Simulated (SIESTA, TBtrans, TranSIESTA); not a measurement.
# 1 layer of MgO(001) between V(100) leads: electron transport, first of a series, part 5 of 5

How does the conductance change along a series of junctions, the first being 1 layer of MgO(001) between V(100) leads? The current runs along the third cell vector; the first and last atoms are layers of the leads.

SIESTA 5.4.2, TranSIESTA 5.4.2 and TBtrans 5.4.2; PBE, numerical atomic orbitals (SZP), PseudoDojo norm-conserving files converted to PSML; Green functions with half-infinite leads (the session's first sound run).

So far, conductance (G₀): step 4 (T(E) at 0 V, 19 atoms, case layers 1) 0.430; step 8 (23 atoms, case layers 3) 0.00362; step 10 (24 atoms, case layers 4) 6.4e-4; step 12 (27 atoms, case layers 5) 1.6e-4; step 14 (28 atoms, case layers 6) 3.6e-5.

## 16. Transmission at zero bias, 31 atoms, case layers 7

This step: PBE, numerical atomic orbitals (SZP), PseudoDojo norm-conserving files converted to PSML; open system by non-equilibrium Green functions (TBtrans 5.4.2).

File TBT.fdf:

```
TS.Voltage 0 eV
%block TBT.k
  18 0 0 0.0
  0 18 0 0.0
  0 0 1 0.0
%endblock TBT.k
%block TBT.Contour.line
  from -1.02 eV to 1.02 eV
  delta 0.04 eV
  method mid-rule
%endblock TBT.Contour.line
TBT.T.Bulk true
TBT.DOS.Gf true
TBT.T.Eig 0
TBT.Elecs.Eta 0.0001 eV
%include DEV.fdf
```

Started as:

```
$ OMP_NUM_THREADS=1 mpirun -n 4 tbtrans TBT.fdf > s6.tbt0.out
```

The program printed:

```text
[set-up: chosen lines alone; mixer, timer, moment and ruler lines and repeats of a warning are left out throughout]
                           *  WELCOME TO TBtrans  *
reinit: Reading from file TBT.fdf
reinit: System Label: DEV
tbt: Number of transport k-points = 164
tbt: Electronic temperature (reference)             =  300.0000 K
tbt: No applied bias
tbt:           >> Electrodes <<
tbt: >> Left
tbt:   Chemical shift                               =    0.000000 eV
tbt:   Electronic temperature                       =  300.000000 K
[...]
tbt:   Chemical shift                               =    0.000000 eV
tbt:   Electronic temperature                       =  300.000000 K
tbt:   Electrode self-energy imaginary Eta          =  0.1000E-03 eV
ts:              >> TBtrans contour <<
 Left principal cell is perfect!
 Right principal cell is perfect!
Region (19): [A]-device
  [ 7 -- 25 ]
  [ 1 -- 6 ]
  [ 26 -- 31 ]
  [ 22 -- 25 ]
Region (4): [TRI] device region
tbt: [memory] sum of electrode and sparse: 7.934 MB
tbt: Estimated file size of DEV.TBT.nc: 10.954 MB
[...]
Currents (ensure entire Fermi function window):
Left -> Right, V [V] / I [A]:  0.00000     V /  0.00000     A
Left -> Right, V [V] / P [W]:  0.00000     V /  0.00000     W
```

Run time: 2 min. Hardware: 4 MPI ranks of Arm Neoverse V1, shared host; peak memory 0.22 GiB.

One spin. The transmission by energy, zero at the Fermi level:

| energy (eV) | transmission |
| --- | --- |
| -1.000 | 1.0e-6 |
| -0.920 | 8.2e-7 |
| -0.880 | 6.4e-7 |
| -0.800 | 6.1e-7 |
| -0.720 | 1.4e-6 |
| -0.640 | 5.3e-7 |
| -0.600 | 1.6e-5 |
| -0.520 | 7.3e-7 |
| -0.440 | 7.4e-7 |
| -0.360 | 9.5e-7 |
| -0.320 | 1.0e-6 |
| -0.240 | 1.2e-6 |
| -0.160 | 1.3e-6 |
| -0.120 | 1.4e-6 |
| -0.040 | 2.3e-6 |
| 0.000 | 3.4e-6 |
| 0.040 | 4.2e-6 |
| 0.120 | 5.0e-4 |
| 0.160 | 1.4e-4 |
| 0.240 | 5.6e-4 |
| 0.320 | 0.00592 |
| 0.360 | 0.00116 |
| 0.440 | 5.9e-5 |
| 0.520 | 4.4e-4 |
| 0.600 | 0.00130 |
| 0.640 | 0.00364 |
| 0.680 | 0.0213 |
| 0.720 | 0.0128 |
| 0.800 | 0.0146 |
| 0.880 | 0.00775 |
| 0.920 | 0.00641 |
| 1.000 | 0.0126 |

The conductance is 8.6e-6 G0, 2.0e-5 times that of the case layers 1. That is a thermal mean; T at the Fermi level itself gives 3.4e-6 G0. The thermopower is negative, since T(E) rises through the Fermi level. One point of the energy grid, at +0.12 eV, carries about 65 % of the thermally weighted sum, so the grid doesn't resolve T(E) there and the value is uncertain. Per area that is a resistance of 134 Ω µm².

## 17. Comparing the runs

The runs compared:

```csv
case,conductance (G₀)
layers 1,0.4297
layers 2,0.05693
layers 3,0.003622
layers 4,6.38e-4
layers 5,1.61e-4
layers 6,3.65e-5
layers 7,8.62e-6
```

The runs together. Transmission against energy, zero at the Fermi level:

| energy (eV) | layers 1 | layers 2 | layers 3 | layers 5 | layers 6 | layers 7 |
| --- | --- | --- | --- | --- | --- | --- |
| -1.000 | 0.259 | 0.0127 | 9.8e-4 | 1.2e-5 | 3.3e-6 | 1.0e-6 |
| -0.960 | 0.294 | 0.0282 | 0.00111 | 0.00323 | 8.5e-5 | 2.0e-5 |
| -0.840 | 0.259 | 0.0180 | 0.00103 | 9.1e-6 | 2.5e-6 | 6.3e-7 |
| -0.720 | 0.268 | 0.0371 | 9.7e-4 | 5.2e-5 | 7.6e-6 | 1.4e-6 |
| -0.560 | 0.232 | 0.0398 | 4.5e-4 | 8.6e-5 | 5.1e-5 | 9.2e-7 |
| -0.440 | 0.249 | 0.0384 | 0.00124 | 1.4e-5 | 3.1e-6 | 7.4e-7 |
| -0.280 | 0.319 | 0.0761 | 0.00343 | 6.1e-5 | 1.3e-5 | 2.9e-6 |
| -0.200 | 0.352 | 0.0533 | 0.00264 | 2.0e-5 | 5.9e-6 | 1.8e-6 |
| -0.160 | 0.349 | 0.0496 | 0.00232 | 2.1e-5 | 5.2e-6 | 1.3e-6 |
| 0.000 | 0.454 | 0.0570 | 0.00420 | 8.8e-5 | 1.1e-5 | 3.4e-6 |
| 0.120 | 0.482 | 0.109 | 0.0346 | 0.00951 | 0.00300 | 5.0e-4 |
| 0.160 | 0.447 | 0.0907 | 0.00516 | 4.6e-4 | 1.2e-4 | 1.4e-4 |
| 0.280 | 0.328 | 0.0612 | 0.0133 | 0.00644 | 0.00321 | 0.00382 |
| 0.440 | 0.201 | 0.00669 | 0.00462 | 1.3e-4 | 6.9e-5 | 5.9e-5 |
| 0.560 | 0.210 | 0.0117 | 0.00502 | 0.00155 | 0.00104 | 7.8e-4 |
| 0.720 | 0.186 | 0.00960 | 0.0102 | 0.0199 | 0.0137 | 0.0128 |
| 0.840 | 0.138 | 0.0214 | 0.0186 | 0.00390 | 0.00522 | 0.0116 |
| 1.000 | 0.112 | 0.0173 | 0.00779 | 0.0168 | 0.0165 | 0.0126 |

## 18. Trend over the series

This step: conductance over a series of junctions (SIESTA post-processed).

The members are gathered to read the trend.

The conductance by layers:

```csv
layers,"conductance (G0 = 2e²/h, a cell)"
1.00,0.430
2.00,0.0569
3.00,0.00362
4.00,6.4e-4
5.00,1.6e-4
6.00,3.6e-5
7.00,8.6e-6
```

## 19. Outcome

```yaml
conductance_layers_1: 0.430 G₀
conductance_layers_7: 8.6e-6 G₀
```

**Reading.** The conductance goes from 0.430 to 8.6e-6 G0 as the number of layers goes from 1 to 7, falling at every step. Past the first member it decays as exp(−βx) with β = 1.69 per layer, though the points scatter about that line. By hand from the second and last members: ln(0.0569 / 8.6e-6) / (7 − 2) = 1.76. In the case layers 1 the junction passes 17 % of what the lead's channels allow. The geometry stands as built, unrelaxed; at zero bias the first case bears forces up to 0.61 eV/Å on atoms away from the electrode layers. In the case layers 5 T(E) doesn't run one way near the Fermi level; it lies from 3.5e-5 to 2.0e-4 within 0.08 eV. The transverse mesh and the energy step were not refined, so the conductance is not shown to be converged. TranSIESTA warns that the electrodes have fewer than the 20 k-points along the current that it recommends. The barrier is strained to the lead's lattice, with one termination and registry; semilocal functionals give it too small a gap. Of the session's 25 records, 9 are not shown: repeated electrode runs and relaxations, cycles of the same form as earlier ones, some side tests of settings, or summaries that rest on unsound runs.

[Logs are printed without paths, hosts, clocks, repeated set-up lines and the standing remarks that a program may print on its own settings, such as how far it seeks lower states.]

[Hosts, paths, dates, database ids (printed as entryN), source tags and the programs' standing remarks are cut or masked in the printed files.]

[The hand estimate by Mott's formula is printed only where it lies within 25 % of the full integral.]
